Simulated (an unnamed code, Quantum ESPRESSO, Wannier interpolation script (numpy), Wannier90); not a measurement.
# free-standing square Cr monolayer, spacing 2.432 A: anisotropy of the anomalous Hall effect, part 2 of 2

Aim: see how the Hall vector of free-standing square Cr monolayer, spacing 2.432 A follows the direction of the moments.

unnamed code; PBEsol, plane waves, spinors with spin–orbit coupling; Wannier interpolation.

So far. Step 4 (Interpolation on dense meshes): On the meshes from coarse to fine the spin Hall component z:xy at 300 K reads 0.032, 0.036 and 0.037 (hbar/e) e²/h. The value is small, and the last step changes it by about 0.001. Step 5 (The state with spin–orbit coupling, the unnamed code): The run ends ferromagnetic, in the typed pattern.

## (7) Interpolation on dense meshes

Level of this step: Wannier interpolation of PBEsol plane-wave DFT on spinors with spin-orbit coupling, norm-conserving fully relativistic potentials; rigid bands, intrinsic parts; majority spin along the axis (Wannier interpolation script (numpy)).

The script again builds its own model from the overlaps and sums it.

Contents of berry.in:

```
seed = w
model = projections
fermi_energy = -0.99884
temperature = 300
threads = 2
electrons = 6
moments = 1.958 0.000 -0.000
meshes = 66 66 1  144 144 1  216 216 1
reduce_mesh = true
outer_window = -6.51 36.84
frozen_window = -6.51 2.00
subspace_iterations = 15
spread_steps = 150
start = atomic
broadening = 0.05
plane = -0.5 -0.5 -0.0  1 0 0  0 1 0
plane_points = 61
node_window = 0.2
node_mesh = 14
tight_binding_limit = true
bands_file = bands.tsv
path = 0 0 0  0 0.5 0  0.5 0.5 0  0 0 0
check_window = 1.5
```

Started as:

```
$ python berry.py berry.in
```

Output:

```text
Wannier interpolation of Berry-phase quantities

 bands 108, functions 18, k-points 36 (6 6 1), neighbours 6
 states in the outer window: 85 to 99; frozen: 9 to 13
 subspace: Omega_I = 15.1346 A^2 after 15 iterations; least singular value of the projections 3.44e-02; spread descent 30 steps; share on the trial orbitals 0.9403
 total spread 24.1114 A^2
   n      centre (A)                     spread (A^2)
   1    0.0000    0.0000    7.0000     1.8640
   2    0.0000    0.0000    7.0000     1.8640
   3    0.0000    0.0000    7.0000     2.4729
   4    0.0000    0.0000    7.0000     2.4729
   5    0.0000    0.0000    7.0000     2.1389
   6    0.0000    0.0000    7.0000     2.1389
[...]
sums are averaged over 8 operations of the point group (4 with time reversal)
 Fermi level of the model for 6 electrons at 300 K: -1.0435 eV (-45 meV from the typed one)

 bands on the path within 1.5 eV of the Fermi level: miss against the run's own, r.m.s. 25.2 meV, largest 205 meV (541 levels)
 model ready after 3 s

 anomalous Hall conductivity at the Fermi level (S/cm)
   mesh            T = 0: yz          zx          xy    |  T: yz          zx          xy       seconds   points summed
   66   66    1         -1.6         0.0         0.0  |        -1.4         0.0         0.0       1.2      4356
  144  144    1         -1.8         0.0         0.0  |        -1.4         0.0         0.0       1.6      6084
  216  216    1         -1.4         0.0         0.0  |        -1.6         0.0         0.0       3.4     12996
 mesh 66 66 1: spin Hall z:xy x:yz y:zx     -91.3       0.4     -36.3; orbital     918.1     -62.9     244.6; Nernst   0.009   0.000   0.000
 mesh 144 144 1: spin Hall z:xy x:yz y:zx    -106.6       0.3     -31.9; orbital     917.5     -62.9     247.6; Nernst   0.000   0.000   0.000
 mesh 216 216 1: spin Hall z:xy x:yz y:zx    -104.5       0.3     -32.8; orbital     916.3     -62.8     246.9; Nernst   0.002   0.000   0.000
 without the off-diagonal position elements, mesh 144 144 1, at T:         0.0         0.0         0.0
 largest part removed by the averaging on the shifted mesh 66 66 1 (noise of model and mesh): ahc 0, shc 2, ohc 1

 at the Fermi level, T = 300 K: states below 6.000, density of states 2.070 /eV a cell
 anomalous Nernst conductivity yz zx xy (A/(m K)):     0.002     0.000     0.000
 plasma energies xx yy zz (eV):    3.518    3.559    0.000
 spin moment of the model (muB):    2.412    0.000    0.000
 orbital moment about the atoms (muB):  -0.0111   0.0000   0.0000
 spin Hall conductivity ((hbar/e) S/cm); rows current, columns field
   x         0.0        0.0        0.0
             0.0        0.0        0.3
             0.0       -0.8        0.0
   y         0.0        0.0       -0.7
             0.0        0.0        0.0
           -32.8        0.0        0.0
   z         0.0     -104.5        0.0
           140.1        0.0        0.0
             0.0        0.0        0.0
 orbital (atom-centred) Hall conductivity ((hbar/e) S/cm); rows current, columns field
   x         0.0        0.0        0.0
             0.0        0.0      -62.8
             0.0     -252.5        0.0
   y         0.0        0.0       62.5
             0.0        0.0        0.0
           246.9        0.0        0.0
   z         0.0      916.3        0.0
          -905.0        0.0        0.0
             0.0        0.0        0.0
[...]
curvature map on 61 x 61 points: largest |Omega| x y z (A^2)        2.3       10.0        0.0

 touching points of neighbouring bands within 0.2 eV: 12 found (0 s; the search isn't exhaustive)
    k (fractional)              lower band  E-EF (eV)  Chern number
  -0.2771   0.1495   0.0000        6       0.050 line or unresolved
   0.1390  -0.2798   0.0000        6       0.023 line or unresolved
  -0.2083   0.5000   0.0000        6      -0.199 line or unresolved
   0.3110   0.3448   0.0000        6       0.168 line or unresolved
  -0.1390  -0.2798   0.0000        6       0.023 line or unresolved
  -0.2771  -0.1495   0.0000        6       0.050 line or unresolved
   0.2892   0.0000   0.0000        6      -0.148 line or unresolved
   0.2771   0.1495   0.0000        6       0.050 line or unresolved
   0.0000   0.2891   0.0000        6      -0.149 line or unresolved
   0.1390   0.2798   0.0000        6       0.023 line or unresolved
   0.3110  -0.3448   0.0000        6       0.168 line or unresolved
  -0.3110   0.3448   0.0000        6       0.168 line or unresolved

 done after 11 s
```

The job ended after 12 s (2 threads of Arm Neoverse V2, shared host; peak memory 0.24 GiB; 20 s of CPU time).

Counting electrons on the dense mesh moves the Fermi energy by -45 meV from the typed one; the mesh and smearing of the self-consistent run and the miss of the model all enter. All sums of the script use the moved value.

The model follows the run's bands within 1.5 eV of the Fermi energy to 25 meV r.m.s. and 205 meV at worst, inside the 50 and 400 meV that were set as limits.

The magnetic point group allows no Hall current in the plane, so the Hall and Nernst sums vanish at every filling.

## (8) Trends

```tsv
run	Hall conductance, xy (e²/h)	miss along the path near the Fermi energy, r.m.s. (eV)
spin along (0.00, 0.00, 1.00)	-0.212	0.0248
spin along (1.00, 0.00, 0.00)	0	0.0252
```

## (9) What came out

| Property | Result |
| --- | --- |
| Hall conductance, xy, spin along (0.00, 0.00, 1.00) | -0.212 e²/h, in doubt |
| Hall conductance, xy, spin along (1.00, 0.00, 0.00) | 0 e²/h |

**Reading.** The sheet's Hall conductance is -0.212 e²/h with the spin along the normal and 0 e²/h with it in the plane, where the symmetry of this direction forbids it at every filling. In doubt for spin along (0.00, 0.00, 1.00): the Hall value (on a common mesh another Wannier model of this state gives -0.411 against -0.21 for one component). The key l_leaves_out is set in some of the runs alone, so the orbital Hall values in their logs rest on different operators. The free energy is lowest for spin along (0.00, 0.00, 1.00), by 0.48 meV a cell; on these meshes that difference is a rough guide at best. Only the intrinsic part is computed; wherever there are carriers, scattering adds side-jump and skew parts of either sign. The typed magnetic state was kept; it was not shown to be the lowest, and a real sample may order otherwise. The atoms were not relaxed.

[Logs and program files are shortened in this print: banners, set-up blocks, solver, clock and traceback lines can be left out without a mark of their own.]

[Logs are printed without paths, hosts, clocks, repeated set-up lines and the standing remarks that a program may print on its own settings, such as how far it seeks lower states.]

[Hosts, paths, dates, database ids (printed as entryN), source tags and the programs' standing remarks are cut or masked in the printed files.]

[Where a cell is said to come from a database of computed structures, the database is the Materials Project.]

[Lattice constants of own cells that a recipe calls measured were typed without a cited source.]

[This study's Quantum ESPRESSO runs used version 7.5.]
